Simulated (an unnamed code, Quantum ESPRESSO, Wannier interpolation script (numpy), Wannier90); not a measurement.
# Turning the moments of 2H FeI2 monolayer

Aim: see how the Hall vector of 2H FeI2 monolayer follows the direction of the moments.

Main program and level: unnamed code; PBE, plane waves, spinors with spin–orbit coupling; Wannier interpolation.

## 1. Set-up

The cell holds 3 atoms: 1 Fe and 2 I. Its edges and angles: a = 3.453 Å, b = 3.453 Å, c = 16.510 Å, α = 90.0°, β = 90.0°, γ = 120.0°. own sheet built from covalent radii, 13 A of vacuum; start for a relaxation. Vacuum lies along c.

 

## 2. Coarse relaxation

The built sheet is only a guess, so atoms and in-plane cell are relaxed first, cheaply: no spin–orbit coupling and a coarse mesh. The height of the cell is held.

Input file input.yaml:

```yaml
crystal:
  lattice:
    - [3.45254, 0.0, 0.0]
    - [-1.72627, 2.989987, 0.0]
    - [0.0, 0.0, 16.51]
  atoms:
    - { symbol: Fe, position: [0.0, 0.0, 0.5], spin: 4.0 }
    - { symbol: I, position: [0.33333333, 0.66666667, 0.60629756] }
    - { symbol: I, position: [0.33333333, 0.66666667, 0.39370244] }
magnetization:
  spin_polarized: true
kpoints:
  mp_grid: { grid: [6, 6, 1] }
scf:
  occupations: { method: fermi_dirac, width: 0.05 }
  max_iter: 100
hamiltonian:
  xc: pbe
relax:
  adjacent_minimum: "off"
  f_tol: 0.05
  max_steps: 40
  cell: { fix: [c, alpha, beta] }
```

Command:

```bash
> dft run input.yaml --threads 4 --pin off --max-ram 10240MiB --backend cpu --events-out ev --progress --plain --runs-dir out
```

Numbers of over 12 decimals in the logs are rounded to 6 here.

The log of the run:

```text
Engine: dft, aarch64-unknown-linux-gnu
Pseudopotentials: kind: paw
Pseudopotential: Fe, paw, valence charge 16, recommended cutoff 420 eV (normal), Fe.paw
Pseudopotential: I, paw, valence charge 17, recommended cutoff 420 eV (normal), I.paw
Functional definition: PBE
  parameter kappa = 0.804
  parameter beta = 0.066725
[...]
cell:  # Å, volume = 213.9458 Å³
    - [3.868236, 0, 0.0]
    - [-1.934118, 3.349991, 0.0]
    - [0.0, 0.0, 16.51]
  atoms:
    - { symbol: Fe, position: [3.7007434429898756e-17, 3.289549685743081e-17, 0.5] }
    - { symbol: I, position: [0.333333, 0.666667, 0.607041] }
    - { symbol: I, position: [0.333333, 0.666667, 0.392959] }
[key lines of the parts left out:]
SCF converged after 11 iterations
Magnetization: 3.9999 μB (27.0000 up, 23.0000 down)
Free energy (F): -19506.287262 eV
Fermi energy:    0.684278 eV
P = ⅓ Tr σ = -0.0027 GPa (-0.027 kbar)
```

Elapsed: 23 s, on 4 threads of Arm Neoverse V1, shared host; peak memory 0.59 GiB.

The steps of the relaxation:

```
step  energy less that of the first step (eV)  largest force component (eV/Å)  pressure (GPa)  volume (Å³)
   1                                   0.0000                          0.9733            5.81       170.43
   2                                  -0.5829                          0.1932            1.80       187.44
   3                                  -0.7755                          0.4001            0.92       205.30
   4                                  -0.8038                          0.0434            0.13       209.51
   5                                  -0.8045                          0.0050           -0.01       210.75
  6*                                  -0.8238                          0.0026            0.19       210.75
   7                                  -0.8263                          0.0003            0.05       213.16
   8                                  -0.8264                          0.0006            0.00       213.95
  9*                                  -0.8266                          0.0006            0.00       213.95
```

Relaxation steps marked * repeat the geometry before them on a plane-wave basis chosen anew for their cell, so energy and pressure can jump there.

The run keeps the 12 symmetry operations that it works with, so distortions that break them were not tested.

```
cell as run  before  after   change
      a (Å)   3.453  3.868  +12.0 %
      b (Å)   3.453  3.868  +12.0 %
```

The atoms that moved most (Å, along periodic axes as changes of fractional coordinates times the final cell, across vacuum about the mean position):

```csv
atom,dx,dy,dz,length
I2,0.000,0.000,0.012,0.012
I3,0.000,0.000,-0.012,0.012
```

The relaxed structure:

```xyz
3
Lattice="3.8682 0.0000 0.0000 -1.9341 3.3500 0.0000 0.0000 0.0000 16.5100" Properties=species:S:1:pos:R:3
Fe    0.0000    0.0000    8.2550
I     0.0000    2.2333   10.0222
I     0.0000    2.2333    6.4878
```

## 3. Relaxation

A finer mesh and a tighter force limit carry the relaxation on; a new start also renews the basis for the changed cell.

input.yaml, the sections that differ from step 2:

```yaml
crystal:
  lattice:
    - [3.8682361861, 0.0, 0.0]
    - [-1.9341180931, 3.349990805, 0.0]
    - [0.0, 0.0, 16.51]
  atoms:
    - { symbol: Fe, position: [0.0, 0.0, 0.5], spin: 4.0 }
    - { symbol: I, position: [0.3333333333, 0.6666666667, 0.607040544] }
    - { symbol: I, position: [0.3333333333, 0.6666666667, 0.392959456] }
kpoints:
  mp_grid: { grid: [7, 7, 1] }
relax:
  adjacent_minimum: "off"
  f_tol: 0.01
  max_steps: 60
  cell: { fix: [c, alpha, beta] }
# magnetization, scf, hamiltonian: as in step 2
```

The log of the run:

```text
[...]
Crystal: 3 atoms, lattice volume = 213.946 Å³
Basis set: ecut = 420 eV, 4243 PW (Γ), exchange–correlation on 54×54×240 points (8 copies of the dense FFT grid, shifted against one another)
Bands: 33, of which v1, the nominal top of the filled ones, is band 25 counted from 1 (24 counted from 0)
Symmetry: 12 space group operations
[...]
--- Relaxed structure (1 steps of the walk, 1 accepted, 1 SCFs on fresh bases) ---
[...]
cell:  # Å, volume = 213.9458 Å³
    - [3.868236, 2.8867468642304342e-11, 0.0]
    - [-1.934118, 3.349991, 0.0]
    - [0.0, 0.0, 16.51]
  atoms:
    - { symbol: Fe, position: [0.0, -2.8783559898885975e-17, 0.500000] }
    - { symbol: I, position: [0.333333, 0.666667, 0.607041] }
    - { symbol: I, position: [0.333333, 0.666667, 0.392959] }
[key lines of the parts left out:]
SCF converged after 9 iterations
Magnetization: 3.9999 μB (27.0000 up, 23.0000 down)
Free energy (F): -19506.288857 eV
Fermi energy:    0.683518 eV
P = ⅓ Tr σ = -0.0078 GPa (-0.078 kbar)
```

Elapsed: 6.5 s, on 4 threads; peak memory 0.61 GiB; 24 s of CPU time.

Little changed from the start: no atom moved by 0.005 Å and no cell edge by 0.1 %.

The relaxations use PAW potentials, the runs below norm-conserving ones.

## 4. SCF on spinors, the unnamed code

Without spin–orbit coupling the anomalous Hall conductivity of a collinear magnet vanishes, so the run uses two-component states. It also sets the energy scale for the windows of the Wannier step. With the coupling on, the direction of the moments lowers the symmetry and decides which components may be finite. A path through the zone is solved too, as a test for the model.

Starting order: parallel moments, majority spin along (0.00, 0.00, 1.00).

Input file input.yaml:

```yaml
crystal:
  lattice:
    - [3.8682361861, 0.0, 0.0]
    - [-1.9341180931, 3.349990805, 0.0]
    - [0.0, 0.0, 16.51]
  atoms:
    - { symbol: Fe, position: [0.0, 0.0, 0.5], spin: 4.0, spin_axis: [0.0, 0.0, 1.0] }
    - { symbol: I, position: [0.3333333333, 0.6666666667, 0.607040544] }
    - { symbol: I, position: [0.3333333333, 0.6666666667, 0.392959456] }
kpoints:
  mp_grid: { grid: [6, 6, 1] }
  band_path:
    path:
      - [0.0, 0.0, 0.0]
      - [0.5, 0.0, 0.0]
      - [0.3333333333, 0.3333333333, 0.0]
      - [0.0, 0.0, 0.0]
    npoints: 15
scf:
  occupations: { method: fermi_dirac, width: 0.05 }
  n_extra_bands: 8
  max_iter: 120
hamiltonian:
  xc: pbe
  pseudopotentials: { kind: nc_fr }
magnetization:
  noncollinear: true
  spin_orbit: true
basis:
  ecutwfc: 980.0
output:
  write_bands: true
  eigenvalues: true
checkpoint:
  write: ck
```

The log of the run:

```text
Warning: basis.ecutwfc = 980 eV is below the records' recommended 1224.512381 eV, and the density's cutoff is lower with it unless basis.ecutrho_ratio is high enough to keep the records' density cutoff: compare with a run at a higher cutoff
[...]
Crystal: 3 atoms, lattice volume = 213.946 Å³
Basis set: ecut = 980 eV, 14857 PW (Γ)
[...]
k-point 0: bands = [... 26 lower, -0.8938, -0.3958, -0.2052, -0.0882, 0.7427, 0.8046, 0.9630, 1.1359, ... 4 higher]
  k-point 1: bands = [... 26 lower, -1.3939, -1.0006, -0.4895, -0.2600, 0.5457, 0.6560, 0.8013, 1.1460, ... 4 higher]
  k-point 2: bands = [... 26 lower, -1.5771, -1.1543, -0.7151, -0.4146, 0.3880, 0.4214, 1.0705, 1.3185, ... 4 higher]
  k-point 9: bands = [... 26 lower, -1.9542, -1.7438, -0.7542, -0.0064, 0.0481, 0.6082, 1.0895, 1.4067, ... 4 higher]
[key lines of the parts left out:]
SCF converged after 17 iterations
Magnetization: |M| = 3.9752 μB,  M = (-0.0000, +0.0000, +3.9752) μB
Free energy (F): -4114.736930 eV
Fermi energy:    0.008492 eV
```

Wall time 85 s (4 threads); peak memory 2.4 GiB; 5.6 min of CPU time.

This step gave:

- Fermi energy: 0.008492 eV
- gap, the smaller of mesh and path: 0.055 eV
- magnetization: 3.975 μB

The run ends ferromagnetic, in the typed pattern.

The cutoff lies under the one recommended for these potentials, to save time; total energies need not be converged at it.

## 5. Topological invariants

The run restarts from the converged density, follows the filled states over planes of the zone, and reads parities where the symmetry of the state allows it.

input.yaml, the sections that differ from step 4:

```yaml
kpoints:
  mp_grid: { grid: [6, 6, 1] }
checkpoint:
  read: ck
output:
  topological_invariants: true
# crystal, scf, hamiltonian, magnetization, basis: as in step 4
```

The log of the run:

```text
[...]
Crystal: 3 atoms, lattice volume = 213.946 Å³
Basis set: ecut = 980 eV, 14857 PW (Γ)
Bands: 38, of which v1, the nominal top of the filled ones, is band 30 counted from 1 (29 counted from 0)
Symmetry: 6 space group operations + 6 with time reversal
[...]
k-points: 10 of 36 (time reversal used)
[...]
smallest direct gap kept (no minimum is searched for): 0.0534 eV, known to 1.3e-2 eV, at k = (0.6663, 0.6663, 0.0000) in reciprocal vectors
  plane       C
  k3 = 0      –   in a cell that reaches it, or an image of one, bands 30 and 31 are not found separated: smallest gap kept 0.0534 eV, known to 1.3e-2 eV, at k = (0.6663, 0.6663, 0.0000) in reciprocal vectors
[key lines of the parts left out:]
Converged-ψ floor refinement (derivative, response, wavefunction or occupation consumer): ⟨swp⟩=8.8  Hψ=1618  notcnv=0
SCF converged after 3 iterations
Magnetization: |M| = 3.9752 μB,  M = (-0.0000, +0.0000, +3.9752) μB
Free energy (F): -4114.736930 eV
Fermi energy:    0.008544 eV
```

It took 84 s on 4 threads; peak memory 2.3 GiB; 5.2 min of CPU time.

Planes of the zone:

```csv
normal,place,result
b3,centre,bands touch or are unresolved
```

The lowest 30 bands and the next ones touch, or come too close for this mesh to tell, so no index of the whole zone is read.

## 6. The Wannier set

Hall sums need up to millions of k-points, far too many to solve directly. Wannier functions carry the Hamiltonian from a coarse mesh to any point. States in the frozen window are kept exactly on the mesh, and the wide outer window gives the s and p orbitals states to project on.

Trial orbitals: Fe 4s, Fe 3d, I 5s and I 5p (28 spinor functions). The windows are counted from the Fermi energy of the run before: outer to 10.0 eV above it, frozen to 2.2 eV.

input.yaml, as its differences from that of step 5:

```diff
@@ -25,3 +25,12 @@
   read: ck
+  post_process_only: true
 output:
-  topological_invariants: true
+  wannier:
+    kmesh: [4, 4, 1]
+    projections:
+      - { species: Fe, l: s, shell: 4 }
+      - { species: Fe, l: d, shell: 3 }
+      - { species: I, l: s, shell: 5 }
+      - { species: I, l: p, shell: 5 }
+    seedname: w
+    disentanglement: { window: [-13.95, 10.02], frozen_window: [-13.95, 2.21] }
```

The log of the run:

```text
[...]
Crystal: 3 atoms, lattice volume = 213.946 Å³
Basis set: ecut = 980 eV, 14857 PW (Γ)
Bands: 38, of which v1, the nominal top of the filled ones, is band 30 counted from 1 (29 counted from 0)
Symmetry: 6 space group operations + 6 with time reversal
[...]
k-points: 10 of 36 (time reversal used)
Projection manifold: j_resolved (fully-relativistic pseudo-atomic orbitals)
[...]
--- Band table (eV; the first three rows and the last of 10) ---
  k-point 0: bands = [... 26 lower, -0.8938, -0.3958, -0.2052, -0.0882, 0.7427, 0.8046, 0.9630, 1.1359, ... 4 higher]
  k-point 1: bands = [... 26 lower, -1.3939, -1.0006, -0.4895, -0.2600, 0.5457, 0.6560, 0.8013, 1.1460, ... 4 higher]
  k-point 2: bands = [... 26 lower, -1.5771, -1.1543, -0.7151, -0.4146, 0.3880, 0.4214, 1.0705, 1.3185, ... 4 higher]
  k-point 9: bands = [... 26 lower, -1.9542, -1.7438, -0.7542, -0.0064, 0.0481, 0.6082, 1.0895, 1.4067, ... 4 higher]
[key lines of the parts left out:]
Magnetization: |M| = 3.9752 μB,  M = (-0.0000, +0.0000, +3.9752) μB
Free energy (F): -4114.736930 eV
Fermi energy:    0.008492 eV
```

Run time: 67 s. Hardware: 4 threads; peak memory 2 GiB; 4.4 min of CPU time.

The run warns that some states missed the solver's threshold; the test on the path below shows whether that reached the model.

The run wrote the overlaps, projections and energies for the next step.

## 7. Berry-phase sums

The Berry curvature peaks sharply where spin–orbit coupling splits states near the Fermi energy, so the sum is repeated on finer meshes, and a temperature smooths the occupation step.

A script picks the subspace from the projections, lowers the spread by a short descent, and takes spin and orbital operators from the orthonormalised projections. Pairs of states closer than 0.02 eV are damped in the spin and orbital sums (the key broadening serves the optics alone). Meshes are rounded to multiples of the Wannier mesh, and the results are averaged over the point group, which imposes its zeros and equalities. The tops of the windows are set anew from the energies on the Wannier mesh. The cell holds 16.5 Å along the normal, vacuum included. Logs give S/cm of that cell; tables and results give the sheet's conductance, and components with a current or field along the normal have no meaning. The axis is that of the majority spin, which the programs print as a positive magnetization.

Input file berry.in:

```
seed = w
model = projections
fermi_energy = 0.02088
temperature = 100
threads = 4
moments = -0.000 0.000 3.200  0.000 -0.000 0.146  -0.000 0.000 0.146
meshes = 48 48 1  104 104 1  156 156 1
reduce_mesh = true
outer_window = -13.95 9.82
frozen_window = -13.95 2.46
subspace_iterations = 15
spread_steps = 150
start = atomic
broadening = 0.2
plane = -0.5 -0.5 -0.0  1 0 0  0 1 0
plane_points = 61
tight_binding_limit = true
bands_file = bands.tsv
path = 0 0 0  0.5 -0 0  0.33333333 0.33333333 0  0 0 0
check_window = 1.53
```

Command:

```bash
> python berry.py berry.in
```

The log of the run:

```text
Wannier interpolation of Berry-phase quantities

 bands 61, functions 28, k-points 16 (4 4 1), neighbours 8
 states in the outer window: 50 to 52; frozen: 26 to 27
 subspace: Omega_I = 32.1062 A^2 after 15 iterations; least singular value of the projections 5.01e-01; spread descent 150 steps; share on the trial orbitals 0.9887
 total spread 38.8495 A^2
   n      centre (A)                     spread (A^2)
   1    0.0000    0.0000    8.2550     3.1900
   2   -0.0001    0.0074    8.2550     3.0697
   3    0.0000    0.0006    8.2550     0.5799
   4   -0.0002    0.0015    8.2550     0.8441
   5    0.0000   -0.0019    8.2550     0.5429
   6    0.0001   -0.0058    8.2550     0.7832
[...]
sums are averaged over 12 operations of the point group (6 with time reversal)

 bands on the path within 1.53 eV of the Fermi level: miss against the run's own, r.m.s. 15.2 meV, largest 58 meV (705 levels)
 model ready after 2 s

 anomalous Hall conductivity at the Fermi level (S/cm)
   mesh            T = 0: yz          zx          xy    |  T: yz          zx          xy       seconds   points summed
   48   48    1          0.0         0.0        -3.2  |         0.0         0.0       -12.6       0.9      2304
  104  104    1          0.0         0.0         0.0  |         0.0         0.0       -11.8       0.8      2016
  156  156    1          0.0         0.0        -0.5  |         0.0         0.0       -11.8       1.7      4384
 mesh 48 48 1: spin Hall z:xy x:yz y:zx      -7.9      -0.9       0.7; orbital     206.9     -11.1      96.0; Nernst   0.000   0.000  -0.209
 mesh 104 104 1: spin Hall z:xy x:yz y:zx      -7.6      -1.0       0.7; orbital     207.5     -11.1      96.0; Nernst   0.000   0.000  -0.236
 mesh 156 156 1: spin Hall z:xy x:yz y:zx      -7.6      -1.0       0.7; orbital     207.5     -11.1      96.0; Nernst   0.000   0.000  -0.227
 without the off-diagonal position elements, mesh 104 104 1, at T:         0.0         0.0       -11.4
 largest part removed by the averaging on the shifted mesh 48 48 1 (noise of model and mesh): ahc 0, shc 0, ohc 2

 at the Fermi level, T = 100 K: states below 22.000, density of states 0.032 /eV a cell
 anomalous Nernst conductivity yz zx xy (A/(m K)):     0.000     0.000    -0.227
 plasma energies xx yy zz (eV):    0.080    0.080    0.000
 spin moment of the model (muB):    0.000    0.000    4.017
 orbital moment about the atoms (muB):   0.0000   0.0000   0.1978
 spin Hall conductivity ((hbar/e) S/cm); rows current, columns field
   x         0.0        0.0        0.0
             0.0        0.0       -1.0
             0.0       -0.7        0.0
   y         0.0        0.0        1.0
             0.0        0.0        0.0
             0.7        0.0        0.0
   z         0.0       -7.6        0.0
             7.6        0.0        0.0
             0.0        0.0        0.0
 orbital (atom-centred) Hall conductivity ((hbar/e) S/cm); rows current, columns field
   x         0.0        0.0        0.0
             0.0        0.0      -11.1
             0.0      -96.0        0.0
   y         0.0        0.0       11.1
             0.0        0.0        0.0
            96.0        0.0        0.0
   z         0.0      207.5        0.0
          -207.5        0.0        0.0
             0.0        0.0        0.0
[...]
curvature map on 61 x 61 points: largest |Omega| x y z (A^2)        0.0        0.0      940.3

 done after 8 s
```

Wall time 8.1 s (4 threads); peak memory 0.13 GiB.

The model follows the run's bands within 1.53 eV of the Fermi energy to 15 meV r.m.s. and 58 meV at worst, inside the 50 and 400 meV that were set as limits.

On the meshes from coarse to fine the Hall conductance at 100 K reads -0.054, -0.050 and -0.050 e²/h. The value is small.

On the meshes from coarse to fine the spin Hall component z:xy at 100 K reads -0.034, -0.032 and -0.032 (hbar/e) e²/h. The value is small.

T = 100 K, mesh [156, 156, 1]. Table of anomalous Hall conductivity, xy by shift of the Fermi energy, zero at the neutral filling:

shift of the Fermi energy (eV), anomalous Hall conductivity, xy (e²/h) and a bar from the least value:
```
    -1.50     -0.555 ######
    -1.40     -0.522 #######
    -1.30     -0.705 ####
    -1.20     -0.913 
    -1.10     -0.860 #
    -1.00     -0.631 #####
    -0.90      0.211 ####################
    -0.80     -0.605 #####
    -0.65     -0.685 ####
    -0.55     -0.482 ########
    -0.45     -0.323 ##########
    -0.35     -0.295 ###########
    -0.25     -0.600 ######
    -0.15     -0.350 ##########
    -0.05     -0.325 ##########
     0.00     -0.050 ###############
     0.05     -0.110 ##############
     0.15     -0.120 ##############
     0.25     -0.007 ################
     0.35      0.189 ###################
     0.45     -0.231 ############
     0.55      0.170 ###################
     0.65      0.154 ###################
     0.80      0.406 #######################
     0.90      0.623 ###########################
     1.00      0.783 ##############################
     1.10      0.788 ##############################
     1.20      0.223 ####################
     1.30     -0.126 ##############
     1.40     -0.009 ################
     1.50      0.000 ################
```

T = 100 K, mesh [156, 156, 1]. Spin Hall conductivity, z:xy against shift of the Fermi energy, zero at the neutral filling:

shift of the Fermi energy (eV), spin Hall conductivity, z:xy ((hbar/e) e²/h) and a bar from the least value:
```
    -1.50      0.608 ##############################
    -1.35      0.528 ###########################
    -1.20      0.541 ############################
    -1.05      0.462 #########################
    -0.95      0.181 ###############
    -0.80      0.302 ###################
    -0.65      0.338 ####################
    -0.50      0.186 ###############
    -0.35      0.020 #########
    -0.20     -0.061 ######
    -0.05     -0.156 ###
     0.00     -0.032 #######
     0.05     -0.056 ######
     0.20     -0.034 #######
     0.35      0.036 #########
     0.50      0.036 #########
     0.65      0.067 ###########
     0.80      0.129 #############
     0.95      0.339 ####################
     1.05      0.438 ########################
     1.20      0.117 ############
     1.35     -0.228 
     1.50     -0.011 ########
```

[end of part 1 of 2]

[Logs and program files are shortened in this print: banners, set-up blocks, solver, clock and traceback lines can be left out without a mark of their own.]

[Logs are printed without paths, hosts, clocks, repeated set-up lines and the standing remarks that a program may print on its own settings, such as how far it seeks lower states.]

[Hosts, paths, dates, database ids (printed as entryN), source tags and the programs' standing remarks are cut or masked in the printed files.]

[Where a cell is said to come from a database of computed structures, the database is the Materials Project.]

[Lattice constants of own cells that a recipe calls measured were typed without a cited source.]

[This study's Quantum ESPRESSO runs used version 7.5.]
